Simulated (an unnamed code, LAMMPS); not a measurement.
# Structural relaxation of amorphous 86SiO2-14B2O3 (mol %) (92 atoms), part 3 of 4

Aim: bring amorphous 86SiO2-14B2O3 (mol %) (92 atoms) to a nearby minimum of the energy and see what moves.

unnamed code; Kohn-Sham DFT, PBE, PAW (set soft_2), plane waves.

The cell: 24 Si, 8 B and 60 O. The quench rate of 100 K/ps is orders of magnitude faster than experiment. The starting topology of bonds comes from the classical model. Only the Γ point is sampled in the main run, in a cell whose shortest periodic width is 11 Å.

So far. Step 4 (Cell and atoms relaxed): The relaxation changed the energy by -59.7 meV/atom, and atoms moved by 0.53 Å r.m.s., 1.3 Å at most.

### 6. Single point at the relaxed geometry

One more single point at the end of the walk gives the fuller output and checks the residual forces.

input.yaml

```yaml
crystal:
  lattice:
    - [10.68796, 0.12847, -0.39808]
    - [0.12847, 10.98145, -0.2864]
    - [-0.39808, -0.2864, 10.87564]
  atoms:
    - { symbol: Si, position: [0.44173, 0.77774, 0.90302] }
    - { symbol: Si, position: [0.99228, 0.05027, 0.95299] }
    - { symbol: Si, position: [0.51954, 0.78604, 0.28917] }
    - { symbol: Si, position: [0.76966, 0.45356, 0.9377] }
    - { symbol: Si, position: [0.2134, 0.4403, 0.17335] }
    - { symbol: Si, position: [0.22875, 0.30645, 0.42321] }
    - { symbol: Si, position: [0.08499, 0.71256, 0.7205] }
    - { symbol: Si, position: [0.1764, 0.02875, 0.38825] }
    - { symbol: Si, position: [0.43366, 0.21476, 0.60417] }
    - { symbol: Si, position: [0.97822, 0.40044, 0.51643] }
    - { symbol: Si, position: [0.94705, 0.51418, 0.2581] }
    - { symbol: Si, position: [0.15374, 0.25714, 0.93402] }
    - { symbol: Si, position: [0.70355, 0.61595, 0.15926] }
    - { symbol: Si, position: [0.9202, 0.94069, 0.34929] }
    - { symbol: Si, position: [0.89926, 0.68988, 0.48061] }
    - { symbol: Si, position: [0.45407, 0.03785, 0.38093] }
    - { symbol: Si, position: [0.16727, 0.83521, 0.9536] }
    - { symbol: Si, position: [0.48576, 0.59424, 0.67779] }
    - { symbol: Si, position: [0.8202, 0.15571, 0.51468] }
    - { symbol: Si, position: [0.58922, 0.01644, 0.91026] }
    - { symbol: Si, position: [0.01259, 0.46456, 0.78907] }
    - { symbol: Si, position: [0.3271, 0.6798, 0.10659] }
    - { symbol: Si, position: [0.26929, 0.89629, 0.61918] }
    - { symbol: Si, position: [0.78259, 0.04982, 0.12723] }
    - { symbol: B, position: [0.80798, 0.07084, 0.76339] }
    - { symbol: B, position: [0.34255, 0.10789, 0.80105] }
    - { symbol: B, position: [0.57554, 0.37698, 0.74402] }
    - { symbol: B, position: [0.83304, 0.30287, 0.14772] }
    - { symbol: B, position: [0.41938, 0.71837, 0.49724] }
    - { symbol: B, position: [0.60327, 0.21485, 0.34736] }
    - { symbol: B, position: [0.63539, 0.4417, 0.33082] }
    - { symbol: B, position: [0.67054, 0.58911, 0.51823] }
    - { symbol: O, position: [0.24872, 0.15258, 0.88883] }
    - { symbol: O, position: [0.92962, 0.04377, 0.80997] }
    - { symbol: O, position: [0.63249, 0.74329, 0.19972] }
    - { symbol: O, position: [0.5025, 0.69888, 0.40544] }
    - { symbol: O, position: [0.49972, 0.15102, 0.30422] }
    - { symbol: O, position: [0.6155, 0.32386, 0.29619] }
    - { symbol: O, position: [0.34175, 0.19992, 0.71015] }
    - { symbol: O, position: [0.10907, 0.57518, 0.77143] }
    - { symbol: O, position: [0.90199, 0.49417, 0.88442] }
    - { symbol: O, position: [0.19737, 0.77314, 0.65639] }
    - { symbol: O, position: [0.4548, 0.70568, 0.77206] }
    - { symbol: O, position: [0.55799, 0.87034, 0.91927] }
    - { symbol: O, position: [0.38335, 0.77793, 0.21245] }
    - { symbol: O, position: [0.46669, 0.09464, 0.87021] }
    - { symbol: O, position: [0.64498, 0.05197, 0.05424] }
    - { symbol: O, position: [0.54614, 0.92241, 0.34701] }
    - { symbol: O, position: [0.96426, 0.70567, 0.6177] }
    - { symbol: O, position: [0.93068, 0.79768, 0.39365] }
    - { symbol: O, position: [0.62799, 0.61123, 0.63254] }
    - { symbol: O, position: [0.08323, 0.51748, 0.20725] }
    - { symbol: O, position: [0.11394, 0.9671, 0.99741] }
    - { symbol: O, position: [0.89154, 0.37899, 0.24026] }
    - { symbol: O, position: [0.63829, 0.51587, 0.23464] }
    - { symbol: O, position: [0.9471, 0.53795, 0.42014] }
    - { symbol: O, position: [0.46303, 0.08467, 0.52695] }
    - { symbol: O, position: [0.79786, 0.13812, 0.65795] }
    - { symbol: O, position: [0.89358, 0.03202, 0.46765] }
    - { symbol: O, position: [0.88448, 0.0039, 0.03371] }
    - { symbol: O, position: [0.80608, 0.95926, 0.24313] }
    - { symbol: O, position: [0.68736, 0.16804, 0.43431] }
    - { symbol: O, position: [0.70287, 0.03557, 0.81696] }
    - { symbol: O, position: [0.47958, 0.46455, 0.73988] }
    - { symbol: O, position: [0.90062, 0.2777, 0.4848] }
    - { symbol: O, position: [0.05929, 0.79349, 0.84518] }
    - { symbol: O, position: [0.20148, 0.35406, 0.04864] }
    - { symbol: O, position: [0.70551, 0.57201, 0.01248] }
    - { symbol: O, position: [0.15911, 0.17654, 0.40378] }
    - { symbol: O, position: [0.31119, 0.98756, 0.73158] }
    - { symbol: O, position: [0.31511, 0.54535, 0.15964] }
    - { symbol: O, position: [0.30756, 0.84974, 0.91] }
    - { symbol: O, position: [0.05683, 0.97319, 0.30149] }
    - { symbol: O, position: [0.39062, 0.61387, 0.55533] }
    - { symbol: O, position: [0.56562, 0.27625, 0.66471] }
    - { symbol: O, position: [0.79636, 0.3445, 0.03427] }
    - { symbol: O, position: [0.17376, 0.96596, 0.51952] }
    - { symbol: O, position: [0.36242, 0.30513, 0.50285] }
    [... 8 atom lines left out ...]
    - { symbol: O, position: [0.09484, 0.34469, 0.82352] }
    - { symbol: O, position: [0.25323, 0.36156, 0.29204] }
    - { symbol: O, position: [0.03276, 0.19104, 0.98724] }
    - { symbol: O, position: [0.93916, 0.44885, 0.64999] }
    - { symbol: O, position: [0.64891, 0.47927, 0.45381] }
    - { symbol: O, position: [0.31079, 0.0047, 0.32897] }
kpoints:
  mp_grid: { grid: [1, 1, 1] }
hamiltonian:
  xc: pbe
scf:
  occupations: { method: fermi_dirac, width: 0.025 }
output:
  forces: true
  stress: true
  populations: true
  dos:
    method: { smearing: { sigma: 0.08 } }
    de: 0.05
    projected: { site_lists: { B: [B], O: [O], Si: [Si] } }
  eigenvalues: true
  write_density: true
  write_potential: true
  volumetric_format: npy
```

The run is started by

```bash
$ dft run input.yaml --threads 4 --pin off --max-ram 8192MiB --backend cpu --events-out ev --progress --plain --runs-dir out
```

Numbers of over 12 decimals in the logs are rounded to 6 here.

The program printed:

```text
[...]
Crystal: 92 atoms, lattice volume = 1273.699 Å³
Basis set: ecut = 420 eV, 24909 PW (Γ), exchange–correlation on 144×150×150 points (8 copies of the dense FFT grid, shifted against one another)
Bands: 332, of which v1, the nominal top of the filled ones, is band 240 counted from 1 (239 counted from 0)
Symmetry: 1 space group operations
[...]
k-points: 1
[...]
SCF iter   1: F=—  HF=-50643.416607 eV  |F-HF|=—  |Δ(HF+E_count)|=         —  Δρ=2.44e-3  dr2=1.08e-1  ethr=1.77e-3  ⟨swp⟩=7.0  Hψ=1660  notcnv=0  defer=64
[...]
SCF iter   8: F=-50643.402924 eV  HF=-50643.402924 eV  |F-HF|=1.35e-8  |Δ(HF+E_count)|=   3.88e-8  Δρ=2.06e-6  dr2=3.98e-8  ethr=2.08e-11  ⟨swp⟩=20.0  Hψ=3073  notcnv=0
SCF 1 converged in 8 iterations: F = -50643.402924 eV  dr2 = 3.98e-8
[...]
WARN: The input density's exchange-correlation potential varies sharply where the density is thin. Do not read a vacuum level from v_tot or v_xc, or from such a field of the output density. On a cell that repeats whose density bears no net charge and no dipole along the vacuum's axis use v_es (v_loc + v_h of the components); [...]
SCF converged after 8 iterations
Free energy (F): -50643.402924 eV
[...]
Internal energy: -50643.402924 eV  (E = F + TS)
E sigma→0 (E₀):  -50643.402924 eV
Fermi energy:    4.231093 eV
[...]
--- Forces (eV/Å), atoms counted from 1 ---
  atom   1  Si    -0.00836321     0.00295462    -0.00318355
  atom   2  Si     0.00382454    -0.00256739    -0.00406675
  atom   3  Si     0.00016289     0.00663000    -0.00242622
  atom   4  Si    -0.00754723     0.00083495    -0.01907283
  atom   5  Si     0.00151392     0.00044687     0.01186680
  atom   6  Si     0.01059870    -0.00049529    -0.00915191
  atom   7  Si     0.00668981    -0.00070268     0.00475203
  atom   8  Si    -0.00291537     0.00181954     0.00305144
  atom   9  Si    -0.01369076     0.01170216    -0.01260411
  atom  10  Si     0.00675474    -0.00704760     0.00184271
  atom  11  Si     0.00677366     0.00650515    -0.00885086
  atom  12  Si    -0.00498477    -0.00763816     0.00045206
  atom  13  Si     0.01198356     0.00104388    -0.00018479
  atom  14  Si     0.00421009    -0.00177928     0.00592331
[...]
atom  91  O     -0.00090593    -0.00289227     0.00024044
  atom  92  O      0.01271084     0.00010810     0.00165245
  max |Σ_I F_I| component: 3.79e-5 eV/Å
--- Stress (GPa, compression-positive) ---
       -0.011068       0.008117      -0.032314
        0.008110      -0.008646      -0.024321
       -0.032318      -0.024318      -0.010894
  P = ⅓ Tr σ = -0.0102 GPa (-0.102 kbar)
--- Band table (eV) ---
[...]
--- Löwdin populations: 92 sites ---
  site symbol       q [e]
     0     Si      2.2180
     1     Si      2.2059
     2     Si      2.2098
[...]
91      O      6.7704
  spilling = 0.012936 (of n_electrons = 480.000000)
```

Elapsed: 21 s, on 4 threads of Arm Neoverse V1, shared host; peak memory 1.5 GiB.

The program notes that the exchange-correlation potential is rough where the density is thin.

The run gave:

| Property | Result |
| --- | --- |
| free energy | -50643.4029 eV |
| free energy per atom | -550.4718 eV/atom |
| SCF cycles | 8 |
| pressure | -0.0102 GPa |
| r.m.s. force component | 0.00563 eV/Å |
| longest force | 0.02961 eV/Å |
| Fermi energy | 4.231 eV |
| gap (highest filled to lowest empty level) | 3.852 eV |
| spilling of the projection | 0.01294 |

Löwdin charges by element and coordination (they lack the spilled electrons, 0.067 e an atom on average):

| element | coordination | atoms | mean charge (e) | spread | least | most |
| --- | --- | --- | --- | --- | --- | --- |
| B | all | 8 | 0.665 | 0.0175 | 0.632 | 0.689 |
| B | 3 | 7 | 0.669 | 0.0134 | 0.652 | 0.689 |
| B | 4 | 1 | 0.632 | 0 | 0.632 | 0.632 |
| O | all | 60 | -0.699 | 0.107 | -0.796 | -0.361 |
| O | 2 | 59 | -0.698 | 0.108 | -0.796 | -0.361 |
| O | 3 | 1 | -0.72 | 0 | -0.72 | -0.72 |
| Si | all | 24 | 1.78 | 0.0143 | 1.75 | 1.81 |

Charge against the make-up of the first shell:

| B neighbours of O | atoms | mean charge (e) |
| --- | --- | --- |
| 0 | 37 | -0.776 |
| 1 | 21 | -0.592 |
| 2 | 2 | -0.379 |

Density of states as counts of states in windows of 1 eV (from the Fermi level), total and the larger projections:

| from (eV) | to (eV) | total | O p | Si p | B p |
| --- | --- | --- | --- | --- | --- |
| -18 | -13 | 0.0 | 0.0 | 0.0 | 0.0 |
| -13 | -12 | 4.3 | 2.9 | 0.1 | 0.0 |
| -12 | -11 | 16.6 | 11.2 | 0.6 | 0.3 |
| -11 | -10 | 17.8 | 12.3 | 1.1 | 0.6 |
| -10 | -9 | 23.3 | 16.8 | 2.6 | 1.1 |
| -9 | -8 | 38.2 | 28.8 | 6.2 | 1.6 |
| -8 | -7 | 26.7 | 20.2 | 3.6 | 1.8 |
| -7 | -6 | 29.7 | 23.7 | 2.1 | 1.7 |
| -6 | -5 | 58.2 | 51.4 | 2.8 | 0.9 |
| -5 | -4 | 69.9 | 65.2 | 1.8 | 0.4 |
| -4 | -3 | 62.2 | 59.7 | 0.8 | 0.2 |
| -3 | -2 | 11.3 | 10.8 | 0.2 | 0.0 |
| -2 | -1 | 1.8 | 1.8 | 0.0 | 0.0 |
| -1 | 1 | 0.0 | 0.0 | 0.0 | 0.0 |
| 1 | 2 | 1.8 | 0.1 | 0.2 | 0.0 |
| 2 | 3 | 0.3 | 0.0 | 0.0 | 0.0 |
| 3 | 4 | 8.7 | 1.0 | 1.5 | 2.5 |
| 4 | 5 | 22.3 | 3.0 | 5.3 | 5.2 |

Between -24 and -18 eV lie 120 more states.

The levels nearest the highest filled one (over half full), pooled over k-points and spins:

| level less the highest filled one (eV) | occupation |
| --- | --- |
| -1.03 | 2 |
| -0.886 | 2 |
| -0.729 | 2 |
| -0.407 | 2 |
| -0.211 | 2 |
| 0 | 2 |
| 3.85 | 0 |
| 5.02 | 0 |
| 5.59 | 0 |
| 5.74 | 0 |
| 5.84 | 0 |
| 5.93 | 0 |

Valence density in the ab plane at fractional z = 0.503, with atoms of Si and B and O within 0.2 Å of it. It is the smooth field of the valence electrons, not physical close to the nuclei.

Ten steps, logarithmic in the rise over the least value, from '0' (0.0 e/Å³) to '9' (6.5 e/Å³), each cell a mean:
```
113699863111122110000000135542
012578753223211000000000012211
001245433456541000000000000110
100011223589852100000000001121
100000012478853100000011112232
210000001356654321001233323333
210000000134444431113677543333
210000000245654322225799753233
210000001357753222345788643333
210000001357753112344554322333
310000000134432112465532112344
321111000011110013577531012344
334553100000000013677531001334
357886411111000012455320012232
358997532344310000122100123432
346786434688641000000000245664
323444335799852000000001368985
211122234688742100112222368985
100122222344432111134443356753
000123211122343211245654234431
000122210013567531234543234321
100122210014799742112333356642
101234321113688742000112468864
112478742112355421000001368864
```
Columns run along a (10.7 Å), rows up along b (11.0 Å). Atoms in or near the plane, at fractional coordinates: Si at (0.98, 0.40), Si at (0.82, 0.16), B at (0.42, 0.72), B at (0.67, 0.59), O at (0.90, 0.28), O at (0.17, 0.97), O at (0.36, 0.31), O at (0.13, 0.39).

Electrostatic potential energy in the ab plane at fractional z = 0.503, with atoms of Si and B and O within 0.2 Å of it. With pseudopotentials it is smooth inside the atoms' cores, unlike the true potential.

Values in eV, 13 rows by 16 columns, each cell a mean:
```
  8   6 -29 -25   4   6   7   7   8   9   9   9   8   8   5   7
  8   9   5   3   4  -6 -11   7   9   9   9   9   8   7   7   7
  7   8   8   7   6 -10 -27  -2   7   8   9   9   7   3   0   3
  3   7   8   8   7  -1 -39 -30   3   7   7  -4 -14 -17 -40 -20
  3   7   8   9   8   1 -17  -4   5   2 -16 -25 -26 -13 -33 -16
  5   7   8   9   9   6  -1   7   7   0 -34 -25   2   4   1   1
 -4   4   7   9   9   9   9   9   8   4 -17  -2   6   5   0  -9
-34 -26 -31   2   6   8   9   9   9   8   5   7   8   5 -14 -44
-15  -8 -14  -6  -5 -25 -18   7   8   9   9   8   8   3 -19 -26
  6   7   5  -2  -2 -18 -16   3   6   8   8   6   1 -10 -36 -10
  8   9   8   6   6   5   2   1   5   8   6  -3 -29 -40 -13   5
  8   8   7   6   7   7  -4 -31  -4   8   8   2 -20 -32 -12   6
  9   7  -7  -4   6   7   3 -13   2   8   9   8   5  -4 -28   0
```
Columns run along a (10.7 Å; values clipped at the 3rd and 97th percentile), rows up along b (11.0 Å). Atoms in or near the plane, at fractional coordinates: Si at (0.98, 0.40), Si at (0.82, 0.16), B at (0.42, 0.72), B at (0.67, 0.59), O at (0.90, 0.28), O at (0.17, 0.97), O at (0.36, 0.31), O at (0.13, 0.39).

Mean Löwdin charges: B +0.66, O -0.70, Si +1.78 e (they miss 1.3 % of the electrons, so they add up to more than the cell's charge). The charge on O changes by +0.189 e for each B neighbour that takes the place of another kind, on average.

A closer look about B26, which has 4 bonded neighbours where the commonest count for B is 3: 10 atoms, nearest first, numbered in the order of the input, with positions taken from that point.

| atom | x | y | z | distance (Å) | bonds | Löwdin charge (e) |
| --- | --- | --- | --- | --- | --- | --- |
| B26 | 0.00 | 0.00 | 0.00 | 0.00 | 4 | 0.63 |
| O39 | 0.04 | 1.04 | -1.01 | 1.45 | 2 | -0.64 |
| O46 | 1.30 | -0.15 | 0.71 | 1.48 | 2 | -0.64 |
| O33 | -1.03 | 0.45 | 0.98 | 1.49 | 2 | -0.63 |
| O70 | -0.32 | -1.31 | -0.71 | 1.52 | 2 | -0.64 |
| Si9 | 1.07 | 1.24 | -2.21 | 2.75 | 4 | 1.77 |
| Si12 | -2.05 | 1.58 | 1.48 | 2.98 | 4 | 1.78 |
| Si20 | 2.58 | -1.00 | 1.12 | 2.99 | 4 | 1.77 |
| Si23 | -0.74 | -2.28 | -1.89 | 3.05 | 4 | 1.75 |
| O72 | -0.45 | -2.87 | 1.27 | 3.17 | 2 | -0.78 |

The column of bonds counts only the pairs O-Si within 2.16 Å, O-B within 1.83 Å; other neighbours, such as metal atoms beside each other in a compound, aren't counted, and periodic images can show an atom twice.

### 7. K-mesh 2×2×2

Large cells are often run on few k-points; this run checks whether the reference had enough.

Edit input.yaml of step 6 so:

```diff
@@ -8,3 +8,3 @@
 kpoints:
-  mp_grid: { grid: [1, 1, 1] }
+  mp_grid: { grid: [2, 2, 2] }
 hamiltonian:
@@ -22,4 +22 @@
   eigenvalues: true
-  write_density: true
-  write_potential: true
-  volumetric_format: npy
```

The program printed:

```text
[...]
Crystal: 92 atoms, lattice volume = 1273.699 Å³
Basis set: ecut = 420 eV, 24909 PW (Γ), exchange–correlation on 144×150×150 points (8 copies of the dense FFT grid, shifted against one another)
Bands: 332, of which v1, the nominal top of the filled ones, is band 240 counted from 1 (239 counted from 0)
Symmetry: 1 space group operations
[...]
k-points: 8
[...]
SCF iter   1: F=—  HF=-50643.460690 eV  |F-HF|=—  |Δ(HF+E_count)|=         —  Δρ=2.46e-3  dr2=1.09e-1  ethr=1.77e-3  ⟨swp⟩=7.0  Hψ=13296  notcnv=0  defer=524
[...]
SCF iter   7: F=—  HF=-50643.445890 eV  |F-HF|=—  |Δ(HF+E_count)|=   1.64e-6  Δρ=5.36e-6  dr2=2.98e-7  ethr=4.06e-10  ⟨swp⟩=2.0  Hψ=3884  notcnv=0  defer=692
SCF iter   8: F=-50643.445890 eV  HF=-50643.445890 eV  |F-HF|=1.23e-8  |Δ(HF+E_count)|=   3.55e-8  Δρ=2.05e-6  dr2=3.94e-8  ethr=2.08e-11  ⟨swp⟩=15.1  Hψ=16151  notcnv=0
SCF 1 converged in 8 iterations: F = -50643.445890 eV  dr2 = 3.94e-8
[...]
SCF converged after 8 iterations
Free energy (F): -50643.445890 eV
[...]
Internal energy: -50643.445890 eV  (E = F + TS)
E sigma→0 (E₀):  -50643.445890 eV
Fermi energy:    4.255797 eV
[...]
Σ components = -50643.445890   (vs F -50643.445890, Δ=0.00e0)
--- Forces (eV/Å), atoms counted from 1 ---
  atom   1  Si    -0.00799582     0.00278624    -0.00324827
  atom   2  Si     0.01079064     0.00067697    -0.00523279
  atom   3  Si     0.00044896     0.00429929    -0.00304825
  atom   4  Si    -0.00767570     0.00233524    -0.01693512
[...]
atom  92  O      0.01185976    -0.00530543     0.00078968
  max |Σ_I F_I| component: 3.96e-5 eV/Å
--- Stress (GPa, compression-positive) ---
       -0.011900       0.005802      -0.033180
        0.005795      -0.005332      -0.023215
       -0.033185      -0.023212      -0.003146
  P = ⅓ Tr σ = -0.0068 GPa (-0.068 kbar)
--- Band table (eV; the first three rows and the last of 8) ---
[...]
--- Löwdin populations: 92 sites ---
  site symbol       q [e]
     0     Si      2.2180
     1     Si      2.2056
     2     Si      2.2097
[...]
91      O      6.7704
  spilling = 0.012937 (of n_electrons = 480.000000)
```

Elapsed: 3.2 min, on 4 threads; peak memory 6.4 GiB.

The program notes that it cut back its work space to fit the memory limit.

Geometry and reference: those of the single point at the relaxed geometry.

Forces differ from those of the single point at the relaxed geometry by 3.3 meV/Å r.m.s.; the energy by -0.47 meV/atom. It took 3.2 min and 8 cycles; the reference's time can't be set against it, since the two runs asked for unlike analyses.

(Part 3 of 4 ends here.)

[Logs are printed without paths, hosts, clocks, repeated set-up lines and the standing remarks that a program may print on its own settings, such as how far it seeks lower states.]

[Hosts, paths, dates, database ids (printed as entryN), source tags and the programs' standing remarks are cut or masked in the printed files.]
